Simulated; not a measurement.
## MgS/LiCl: band offsets and transmission through a thin layer

Is the second crystal in MgS/LiCl a barrier for electrons, for holes, or both? The lead is MgS rock salt(001) and the layer set into it LiCl rock salt(001), on a common net of side 3.642 Å (-1.5 % and +0.0 % against typed lattice constants near PBE's). Layer spacings come from each crystal relaxed along the normal on that net, and the joins take the mean spacing. The first steps treat the bulk crystals alone. r2SCAN has lattice constants of its own, so the true strain differs.

Calculated with an electronic-structure code; r2SCAN DFT, plane waves, PAW files, in the first sound run; inputs show where later runs differ.

Most raw output is cut from this account.

## 1. The starting structure

It takes space group Fm-3m (No. 225, cubic). The conventional cell has a = 5.150 Å, b = 5.150 Å, c = 5.150 Å, α = 90.00°, β = 90.00°, γ = 90.00°. Nearest to Cl lie 6 Li at 2.57 to 2.58 Å. Nearest to Li lie 6 Cl at 2.57 to 2.58 Å. Farther neighbours and most contacts between anions are not listed.

## 2. Relaxing along the normal, strain 0.0001, crystal LiCl rock salt(001)

The crystal is held to the common net and relaxed along the normal.

Contents of input.yaml:

```yaml
crystal:
  lattice:
    - [3.642, 0.0, 0.0]
    - [0.0, 3.642, 0.0]
    - [0.0, 0.0, 5.1496039441]
  atoms:
    - { symbol: Cl, position: [0.0, 0.0, 0.0] }
    - { symbol: Li, position: [0.5, 0.5, 0.0] }
    - { symbol: Cl, position: [0.5, 0.5, 0.5] }
    - { symbol: Li, position: [0.0, 0.0, 0.5] }
kpoints:
  mp_grid: { grid: [6, 6, 6] }
scf:
  occupations: { method: fixed }
  max_iter: 120
hamiltonian:
  xc: r2scan
output: {}
relax:
  f_tol: 0.01
  max_steps: 40
  cell: { fix: [a, b, angles] }
```

Launch:

```bash
> dft run input.yaml --threads 4 --pin off --max-ram 8192MiB --backend cpu --events-out ev --progress --plain --runs-dir out
```

Wall time 4 s (4 threads of Arm Neoverse V2, shared host); peak memory 0.49 GiB; 15 s of CPU time.

The steps of the relaxation:

```csv
step,energy less that of the first step (eV),largest force component (eV/Å),pressure (GPa),volume (Å³)
1,0.0000,0.0000,-0.73,68.31
2,-0.0014,0.0000,-0.55,67.92
3,-0.0020,0.0000,-0.29,67.42
4*,-0.0020,0.0000,-0.29,67.42
```

Relaxation steps marked * repeat the geometry before them on a plane-wave basis chosen anew for their cell, so energy and pressure can jump there.

Forces are held to the 32 operations that the run works with; a distortion that breaks them can't arise in this run.

```csv
cell as run,before,after,change
a (Å),3.642,3.642,+0.0 %
b (Å),3.642,3.642,+0.0 %
c (Å),5.150,5.083,-1.3 %
volume (Å³/atom),17.08,16.85,-1.3 %
```

Final coordinates:

```xyz
4
Lattice="3.6420 0.0000 0.0000 0.0000 3.6420 0.0000 0.0000 0.0000 5.0828" Properties=species:S:1:pos:R:3 pbc="T T T"
Cl    0.0000    0.0000    0.0000
Li    1.8210    1.8210    0.0000
Cl    1.8210    1.8210    2.5414
Li    0.0000    0.0000    2.5414
```

This step gave:

```yaml
free_energy: -2585.5847 eV
fermi_energy: 1.347 eV
pressure: -0.2946 GPa
```

## 3. The bulk crystal and its band edges, strain 0.0001, crystal LiCl rock salt(001)

The band edges of this cell are searched, off the mesh as well.

Contents of input.yaml:

```yaml
crystal:
  lattice:
    - [3.642, 0.0, 0.0]
    - [0.0, 3.642, 0.0]
    - [0.0, 0.0, 5.0827636534]
  atoms:
    - { symbol: Cl, position: [0.0, 0.0, 0.0] }
    - { symbol: Li, position: [0.5, 0.5, 0.0] }
    - { symbol: Cl, position: [0.5, 0.5, 0.5] }
    - { symbol: Li, position: [0.0, 0.0, 0.5] }
kpoints:
  mp_grid: { grid: [8, 8, 6] }
  band_path: { path: [VBM, CBM], npoints: 24 }
scf:
  occupations: { method: fixed }
  max_iter: 120
hamiltonian:
  xc: r2scan
output:
  eigenvalues: true
checkpoint:
  write: LiCl.run
  compress: false
  write_wavefunctions: false
```

The job ended after 4 s (4 threads; peak memory 0.45 GiB; 15 s of CPU time).

Numbers from this step:

| Property | Result |
| --- | --- |
| free energy | -2585.5848 eV |
| gap on the k-mesh | 7.221 eV |
| gap on path | 7.221 eV, by band count; negative where bands overlap |
| edge places on path | 0, 0.03594 1/A along the path |

Electronic bands along the path, in eV, zero at the Fermi level (highest filled level under fixed occupations); v1 is the highest filled band, c1 the lowest empty one:

```csv
point,v4,v3,v2,v1,c1
VBM,-1.16,-0.04,-0.01,0.00,7.23
halfway,-1.16,-0.04,0.00,0.00,7.22
CBM,-1.16,-0.04,0.00,0.00,7.22
```

The searched edges give 7.22 eV, as on the mesh.

## 4. Relaxing along the normal, strain -0.0152, crystal MgS rock salt(001)

System of this step: MgS. Symmetry: I4/mmm, No. 139, tetragonal system. The conventional cell has a = 3.642 Å, b = 3.642 Å, c = 5.286 Å, α = 90.00°, β = 90.00°, γ = 90.00°. Nearest to S lie 6 Mg at 2.58 to 2.64 Å. Nearest to Mg lie 6 S at 2.58 to 2.64 Å. Farther neighbours and most contacts between anions are not listed.

Contents of input.yaml:

```yaml
crystal:
  lattice:
    - [3.642, 0.0, 0.0]
    - [0.0, 3.642, 0.0]
    - [0.0, 0.0, 5.2856039441]
  atoms:
    - { symbol: S, position: [0.0, 0.0, 0.0] }
    - { symbol: Mg, position: [0.5, 0.5, 0.0] }
    - { symbol: S, position: [0.5, 0.5, 0.5] }
    - { symbol: Mg, position: [0.0, 0.0, 0.5] }
kpoints:
  mp_grid: { grid: [6, 6, 4] }
scf:
  occupations: { method: fixed }
  max_iter: 120
hamiltonian:
  xc: r2scan
output: {}
relax:
  f_tol: 0.01
  max_steps: 40
  cell: { fix: [a, b, angles] }
```

Run time: 4.2 s. Hardware: 4 threads; peak memory 0.48 GiB.

Step by step:

```csv
step,energy less that of the first step (eV),largest force component (eV/Å),pressure (GPa),volume (Å³)
1,0.0000,0.0000,0.49,70.11
2,-0.0026,0.0000,0.94,69.69
3,-0.0031,0.0000,1.25,69.40
4*,-0.0030,0.0000,1.25,69.40
```

Relaxation steps marked * repeat the geometry before them on a plane-wave basis chosen anew for their cell, so energy and pressure can jump there.

Forces are held to the 32 operations that the run works with; a distortion that breaks them can't arise in this run.

```csv
"conventional cell, symmetrised",before,after,change
a (Å),3.642,3.642,+0.0 %
b (Å),3.642,3.642,+0.0 %
c (Å),5.286,5.233,-1.0 %
volume (Å³/atom),17.53,17.35,-1.0 %
```

The relaxed structure:

```cif
data_structure
_symmetry_space_group_name_H-M 'P 1'
_symmetry_Int_Tables_number 1
_cell_length_a 3.6420
_cell_length_b 3.6420
_cell_length_c 5.2325
_cell_angle_alpha 90.000
_cell_angle_beta 90.000
_cell_angle_gamma 90.000
_cell_volume 69.40
loop_
_atom_site_label
_atom_site_type_symbol
_atom_site_fract_x
_atom_site_fract_y
_atom_site_fract_z
_atom_site_occupancy
S1 S 0.00000 0.00000 0.00000 1
Mg2 Mg 0.50000 0.50000 0.00000 1
S3 S 0.50000 0.50000 0.50000 1
Mg4 Mg 0.00000 0.00000 0.50000 1
```

This step gave:

```yaml
free_energy: -5671.1429 eV
fermi_energy: 6.375 eV
pressure: 1.255 GPa
```

## 5. The bulk crystal and its band edges, strain -0.0152, crystal MgS rock salt(001)

The band edges of the next crystal.

Contents of input.yaml:

```yaml
crystal:
  lattice:
    - [3.642, 0.0, 0.0]
    - [0.0, 3.642, 0.0]
    - [0.0, 0.0, 5.2325192978]
  atoms:
    - { symbol: S, position: [0.0, 0.0, 0.0] }
    - { symbol: Mg, position: [0.5, 0.5, 0.0] }
    - { symbol: S, position: [0.5, 0.5, 0.5] }
    - { symbol: Mg, position: [0.0, 0.0, 0.5] }
kpoints:
  mp_grid: { grid: [8, 8, 6] }
  band_path: { path: [VBM, CBM], npoints: 24 }
scf:
  occupations: { method: fixed }
  max_iter: 120
hamiltonian:
  xc: r2scan
output:
  eigenvalues: true
checkpoint:
  write: MgS.run
  compress: false
  write_wavefunctions: false
```

It took 4.7 s on 4 threads; peak memory 0.47 GiB; 17 s of CPU time.

This step gave:

```yaml
free_energy: -5671.1443 eV
fermi_energy: 6.374 eV
gap_on_the_k_mesh: 3.422 eV
gap_on_path: 3.422 eV, by band count; negative where bands overlap
edge_places_on_path: 0, 1.220 1/A along the path
```

Electronic bands along the path, in eV, zero at the Fermi level (highest filled level under fixed occupations); v1 is the highest filled band, c1 the lowest empty one:

```csv
point,v4,v3,v2,v1,c1,c2,c3,c4
VBM,-1.75,-0.07,-0.07,0.00,3.51,4.72,4.85,8.31
halfway,-2.63,-2.47,-1.13,-1.01,5.76,5.98,6.09,8.58
CBM,-1.90,-1.90,-1.76,-1.76,3.42,3.42,4.80,4.80
```

The searched edges give 3.42 eV, as on the mesh.

## 6. Transmission through the layer, stack MgS 7 / LiCl 2, barrier thickness 5.12 Å

This step: r2SCAN DFT, plane waves, PAW files; ballistic transmission by layer matching, the first crystal as both leads.

System of this step: MgS (7) / LiCl (2). The cell holds 18 atoms: 7 S, 7 Mg, 2 Cl and 2 Li. Its edges and angles: a = 3.642 Å, b = 3.642 Å, c = 23.538 Å, α = 85.6°, β = 85.6°, γ = 90.0°. Regions: 0: MgS, 14 atoms (7 S and 7 Mg); 1: LiCl, 4 atoms (2 Cl and 2 Li). The structure's axis is c.

The layer is set into the first crystal, whose middle serves as both leads. T(E) is solved over a window about the lead's gap, at the wavevectors (0, 0) and (0.5, 0.5).

Contents of input.yaml:

```yaml
crystal:
  lattice:
    - [3.642, 0.0, 0.0]
    - [0.0, 3.642, 0.0]
    - [1.821, 1.821, 23.3965811957]
  atoms:
    - { symbol: S, position: [0.0, 0.0, 0.0] }
    - { symbol: Mg, position: [0.5, 0.5, 0.0] }
    - { symbol: S, position: [0.4440888473, 0.4440888473, 0.1118223054] }
    - { symbol: Mg, position: [-0.0559111527, -0.0559111527, 0.1118223054] }
    - { symbol: S, position: [-0.1118223054, -0.1118223054, 0.2236446109] }
    - { symbol: Mg, position: [0.3881776946, 0.3881776946, 0.2236446109] }
    - { symbol: S, position: [0.3322665418, 0.3322665418, 0.3354669163] }
    - { symbol: Mg, position: [-0.1677334582, -0.1677334582, 0.3354669163] }
    - { symbol: S, position: [-0.2236446109, -0.2236446109, 0.4472892218] }
    - { symbol: Mg, position: [0.2763553891, 0.2763553891, 0.4472892218] }
    - { symbol: S, position: [0.2204442364, 0.2204442364, 0.5591115272] }
    - { symbol: Mg, position: [-0.2795557636, -0.2795557636, 0.5591115272] }
    - { symbol: S, position: [-0.3354669163, -0.3354669163, 0.6709338327] }
    - { symbol: Mg, position: [0.1645330837, 0.1645330837, 0.6709338327] }
    - { symbol: Cl, position: [0.1094220246, 0.1094220246, 0.7811559509] }
    - { symbol: Li, position: [-0.3905779754, -0.3905779754, 0.7811559509] }
    - { symbol: Cl, position: [-0.4448889409, -0.4448889409, 0.8897778818] }
    - { symbol: Li, position: [0.0551110591, 0.0551110591, 0.8897778818] }
kpoints:
  mp_grid: { grid: [8, 8, 1] }
scf:
  occupations: { method: fixed }
  max_iter: 120
hamiltonian:
  xc: r2scan
output:
  eigenvalues: true
  transmission:
    leads: [[6, 8]]
    kpoints: [[0.0, 0.0], [0.5, 0.5]]
    e_range: [-1.5, 5.4]
    de: 0.09
  write_potential: true
  write_density: true
  volumetric_format: npy
```

Run time: 24 s. Hardware: 4 threads; peak memory 1.7 GiB; 93 s of CPU time.

This step gave:

| Item | Value |
| --- | --- |
| free energy | -22434.4016 eV |
| Fermi energy | 5.732 eV |
| gap on the k-mesh | 3.634 eV |
| potential step in the lower lead | 1 meV |
| slowest decay in the lead, at its filling level | 0.2672 Å⁻¹ |

One spin. Transmission, mean over the listed wavevectors against energy, zero at the highest filled level on the SCF mesh:

energy (eV), transmission, mean over the listed wavevectors and a bar:
```
    -1.50      0.023 #
    -1.23      0.023 #
    -1.05      0.021 #
    -0.78      0.018 #
    -0.60      0.016 #
    -0.33      0.011 #
    -0.06      0.005 
     0.03      0.003 
     0.12      0.001 
     0.39      0.000 
     0.66      0.000 
     0.84      0.000 
     1.11      0.000 
     1.29      0.000 
     1.56      0.000 
     1.83      0.000 
     2.01      0.000 
     2.28      0.000 
     2.55      0.000 
     2.73      0.000 
     3.00      0.000 
     3.18      0.000 
     3.45      0.000 
     3.72      0.004 
     3.90      0.006 
     4.17      0.009 
     4.44      0.014 #
     4.62      0.042 ##
     4.89      0.511 ###########################
     5.07      0.522 ###########################
     5.34      0.577 ##############################
```

Lower lead, k parallel (0, 0); values up to 1.5 1/Å, a degenerate pair printed once or twice; energies at which all values exceed this have no row. Table of Im kz of the slowest decaying states by energy, zero at the highest filled level on the SCF mesh:

```csv
energy (eV),decay 1 (Å⁻¹),decay 2 (Å⁻¹),decay 3 (Å⁻¹),decay 4 (Å⁻¹)
-1.50,0.796,1.32,-,-
-1.23,0.777,1.29,-,-
-0.96,0.758,1.26,-,-
-0.69,0.737,1.24,-,-
-0.42,0.716,1.21,-,-
-0.15,0.694,1.18,-,-
0.03,0.679,1.16,-,-
0.12,0.101,0.671,1.15,-
0.39,0.128,0.264,0.648,1.12
0.66,0.179,0.346,0.622,1.08
0.93,0.212,0.402,0.596,1.05
1.20,0.236,0.443,0.568,1.02
1.47,0.253,0.475,0.538,0.980
1.74,0.264,0.500,0.506,0.942
2.10,0.273,0.458,0.525,0.890
2.37,0.276,0.418,0.538,0.849
2.64,0.275,0.374,0.548,0.805
2.91,0.270,0.322,0.556,0.758
3.18,0.259,0.262,0.560,0.709
3.45,0.172,0.249,0.562,0.655
3.72,0.233,0.562,0.596,1.46
3.99,0.211,0.530,0.560,1.43
4.26,0.181,0.455,0.556,1.41
4.53,0.139,0.363,0.550,1.38
4.80,0.0638,0.237,0.543,1.35
5.07,0.533,1.33,1.50,-
5.34,0.522,1.30,1.48,-
```

Lower lead, k parallel (0, 0). Re kz of states that move upwards against energy, zero at the highest filled level on the SCF mesh:

```csv
energy (eV),channel 1 (Å⁻¹),channel 2 (Å⁻¹),channel 3 (Å⁻¹)
-1.50,-0.976,-0.976,-0.424
-1.23,-0.776,-0.776,-0.375
-1.05,-0.678,-0.678,-0.342
-0.78,-0.550,-0.550,-0.291
-0.60,-0.469,-0.469,-0.255
-0.33,-0.344,-0.344,-0.197
-0.06,-0.190,-0.190,-0.125
0.03,-0.111,-0.111,-0.0923
0.12,-0.0426,-,-
0.39,-,-,-
0.66,-,-,-
0.84,-,-,-
1.11,-,-,-
1.29,-,-,-
1.56,-,-,-
1.83,-,-,-
2.01,-,-,-
2.28,-,-,-
2.55,-,-,-
2.73,-,-,-
3.00,-,-,-
3.18,-,-,-
3.45,-,-,-
3.72,-1.11,-,-
3.90,-1.01,-,-
4.17,-0.928,-,-
4.44,-0.862,-,-
4.62,-0.823,-,-
4.89,-0.770,0.0386,-
5.07,-1.06,-0.737,0.115
5.34,-0.889,-0.690,0.182
```

Lower lead, k parallel (0.5, 0.5); values up to 1.5 1/Å, a degenerate pair printed once or twice; energies at which all values exceed this have no row. The Im kz of the slowest decaying states by energy, zero at the highest filled level on the SCF mesh:

```csv
energy (eV),decay 1 (Å⁻¹),decay 2 (Å⁻¹),decay 3 (Å⁻¹)
-1.5000,0.145,0.179,-
-1.2300,0.245,0.247,-
-0.9600,0.292,0.296,-
-0.7800,0.314,0.319,-
-0.5100,0.341,0.343,-
-0.2400,0.358,0.361,-
0.0300,0.367,0.375,-
0.2100,0.370,0.383,-
0.4800,0.372,0.391,-
0.7500,0.369,0.396,-
1.0200,0.364,0.398,-
1.2900,0.355,0.397,-
1.4700,0.347,0.395,-
1.7400,0.332,0.391,-
2.0100,0.314,0.384,-
2.2800,0.292,0.375,-
2.4600,0.275,0.367,-
2.7300,0.244,0.354,-
3.0000,0.205,0.338,-
3.2700,0.151,0.320,-
3.5400,0.0463,0.298,-
3.7200,0.281,-,-
3.9900,0.252,-,-
4.2600,0.217,-,-
4.5300,0.171,-,-
4.7100,0.130,-,-
4.9800,-,-,-
```

At the listed wavevectors the lead's channels close after +0.12 eV and open again at +3.63 eV (grid energies). Its valence band reaches above the zero since the cell's top filled level lies under the lead's edge, as confinement in a finite cell can make it. At +3.83 eV, 0.2 eV over the upper of these grid energies, the mean transmission is 0.0056, and at -0.08 eV it is 0.0056. In the worse lead the potential repeats within 1 meV, which the program lets pass.

## 7. T(E) of the stack, stack MgS 7 / LiCl 3, barrier thickness 7.66 Å

System of this step: MgS (7) / LiCl (3). The cell holds 20 atoms: 7 S, 7 Mg, 3 Cl and 3 Li. Cell: a = 3.642 Å, b = 3.642 Å, c = 25.938 Å, α = 90.0°, β = 90.0°, γ = 90.0°. Regions: 0: MgS, 14 atoms (7 S and 7 Mg); 1: LiCl, 6 atoms (3 Cl and 3 Li). The structure's axis is c.

A thicker layer on the same net, with the same lead.

Contents of input.yaml:

```yaml
crystal:
  lattice:
    - [3.642, 0.0, 0.0]
    - [0.0, 3.642, 0.0]
    - [0.0, 0.0, 25.9379630224]
  atoms:
    - { symbol: S, position: [0.0, 0.0, 0.0] }
    - { symbol: Mg, position: [0.5, 0.5, 0.0] }
    - { symbol: S, position: [0.5, 0.5, 0.1008660413] }
    - { symbol: Mg, position: [0.0, 0.0, 0.1008660413] }
    - { symbol: S, position: [0.0, 0.0, 0.2017320826] }
    - { symbol: Mg, position: [0.5, 0.5, 0.2017320826] }
    - { symbol: S, position: [0.5, 0.5, 0.3025981238] }
    - { symbol: Mg, position: [0.0, 0.0, 0.3025981238] }
    - { symbol: S, position: [0.0, 0.0, 0.4034641651] }
    - { symbol: Mg, position: [0.5, 0.5, 0.4034641651] }
    - { symbol: S, position: [0.5, 0.5, 0.5043302064] }
    - { symbol: Mg, position: [0.0, 0.0, 0.5043302064] }
    - { symbol: S, position: [0.0, 0.0, 0.6051962477] }
    - { symbol: Mg, position: [0.5, 0.5, 0.6051962477] }
    - { symbol: Cl, position: [0.5, 0.5, 0.7046188868] }
    - { symbol: Li, position: [0.0, 0.0, 0.7046188868] }
    - { symbol: Cl, position: [0.0, 0.0, 0.8025981238] }
    - { symbol: Li, position: [0.5, 0.5, 0.8025981238] }
    - { symbol: Cl, position: [0.5, 0.5, 0.9005773609] }
    - { symbol: Li, position: [0.0, 0.0, 0.9005773609] }
kpoints:
  mp_grid: { grid: [8, 8, 1] }
scf:
  occupations: { method: fixed }
  max_iter: 120
hamiltonian:
  xc: r2scan
output:
  eigenvalues: true
  transmission:
    leads: [[6, 8]]
    kpoints: [[0.0, 0.0], [0.5, 0.5]]
    e_range: [-1.5, 5.4]
    de: 0.09
  write_potential: true
  write_density: true
  volumetric_format: npy
  elf: true
```

Wall time 22 s (4 threads); peak memory 1.8 GiB.

This step gave:

| Item | Value |
| --- | --- |
| free energy | -23727.1933 eV |
| Fermi energy | 5.556 eV |
| gap on the k-mesh | 3.628 eV |
| potential step in the lower lead | 0.9 meV |

One spin. Table of transmission, mean over the listed wavevectors by energy, zero at the highest filled level on the SCF mesh:

```csv
energy (eV),"transmission, mean over the listed wavevectors"
-1.50,0.00277
-1.32,0.00235
-1.14,0.00199
-0.96,0.00167
-0.78,0.00138
-0.60,0.00111
-0.42,8.5e-4
-0.24,5.9e-4
-0.06,3.3e-4
0.03,1.8e-4
0.12,4.1e-5
0.39,0
0.57,0
0.75,0
0.93,0
1.11,0
1.29,0
1.47,0
1.65,0
1.83,0
2.01,0
2.19,0
2.37,0
2.55,0
2.73,0
2.91,0
3.09,0
3.27,0
3.45,0
3.72,0.00547
3.90,0.00461
4.08,0.00469
4.26,0.00614
4.44,0.0132
4.62,0.0720
4.80,0.495
4.89,0.505
4.98,0.456
5.16,0.425
5.34,0.448
```

Valence density in the ca plane at fractional y = 0.000, with atoms of S and Mg and Li and Cl within 0.2 Å of it. It is the smooth field of the valence electrons, not physical close to the nuclei.

Ten steps, logarithmic in the rise over the least value, from '0' (0 e/Å³) to '9' (24 e/Å³), each cell a mean:
```
33232103886112332331014640023434310156301233
23332100342001233321001100012443210011000123
12221000000000122210000000001222100000000012
01100000000000011100000000000000000000000001
00000000000000000000000000000000000000000000
00000000000000000000000000000000000000000000
11110000000000111110000000000111000000000011
23321000110001223210000000012333100000000123
33332102674012333321003420013444310034100233
32133114997112331331015750024314310267401232
```
Columns run along c (16.0 Å, from fractional 0.38 to 1.00 of the cell), rows up along a (3.6 Å). Atoms in or near the plane, at fractional coordinates: S at (0.00, 0.00), S at (0.40, 0.00), Mg at (0.50, 0.00), S at (0.61, 0.00), Li at (0.70, 0.00), Cl at (0.80, 0.00), Li at (0.90, 0.00).

ELF in the ca plane at fractional y = 0.000, with atoms of S and Mg and Li and Cl within 0.2 Å of it. It is the smooth field of the valence electrons, not physical close to the nuclei.

Values in units of 1e-1, 6 rows by 16 columns, each cell a mean:
```
6.0 7.7 2.6 3.2 4.1 6.8 7.1 3.8 5.7 3.2 8.0 7.9 3.5 5.7 3.4 7.4
7.7 6.4 0.9 0.5 2.0 7.3 7.4 1.8 0.2 1.1 7.0 7.2 1.4 0.2 1.5 7.2
2.4 1.5 0.5 0.9 0.5 2.1 2.1 0.3 0.3 0.2 1.4 1.5 0.2 0.4 0.3 2.0
4.2 2.9 0.5 0.8 0.7 3.7 3.8 0.6 0.3 0.3 3.0 3.2 0.4 0.3 0.5 3.6
8.2 7.4 1.3 1.1 2.8 8.0 8.0 2.6 0.6 1.8 7.9 8.1 2.2 0.6 2.2 8.0
4.5 7.4 3.0 3.4 4.4 5.7 6.2 4.2 8.0 3.6 7.4 7.2 3.9 8.1 3.8 6.6
```
Columns run along c (16.0 Å, from fractional 0.38 to 1.00 of the cell), rows up along a (3.6 Å). Atoms in or near the plane, at fractional coordinates: S at (0.00, 0.00), S at (0.40, 0.00), Mg at (0.50, 0.00), S at (0.61, 0.00), Li at (0.70, 0.00), Cl at (0.80, 0.00), Li at (0.90, 0.00).

Electrostatic potential energy in the ca plane at fractional y = 0.000, with atoms of S and Mg and Li and Cl within 0.2 Å of it. With pseudopotentials it is smooth inside the atoms' cores, unlike the true potential.

Values in eV, 6 rows by 16 columns, each cell a mean:
```
-20   4 -33  -8  -5 -26   3 -23 -20   2 -26  -3 -11 -31   4 -22
  4   8   2   6   8   2   9   3   4   9   2   8   5   2   9   3
 10  10   9  10  10   9  10   9   9  10   9  10   9   9  10   9
  9  10   8   9  10   9  10   8   8  10   9  10   9   8  10   9
 -4   7  -5   3   5  -7   7  -2  -1   7  -8   6   2  -5   8  -5
-22   3 -43 -13  -9 -26   1 -31 -27   0 -27  -7 -17 -40   3 -23
```
Columns run along c (16.0 Å, from fractional 0.00 to 0.62 of the cell; values clipped at the 3rd and 97th percentile), rows up along a (3.6 Å). Atoms in or near the plane, at fractional coordinates: Mg at (0.10, 0.00), S at (0.20, 0.00), Mg at (0.30, 0.00), S at (0.40, 0.00), Mg at (0.50, 0.00), S at (0.61, 0.00).

At the listed wavevectors the lead's channels close after +0.12 eV and open again at +3.63 eV (grid energies). At +3.83 eV, 0.2 eV over the upper of these grid energies, the mean transmission is 0.0048, and at -0.08 eV it is 3.6e-4. In the worse lead the potential repeats within 0.9 meV, which the program lets pass.

[end of part 1 of 2]

[Logs are printed without paths, hosts, clocks, repeated set-up lines and the standing remarks that a program may print on its own settings, such as how far it seeks lower states.]

[Hosts, paths, dates, database ids (printed as entryN), source tags and the programs' standing remarks are cut or masked in the printed files.]
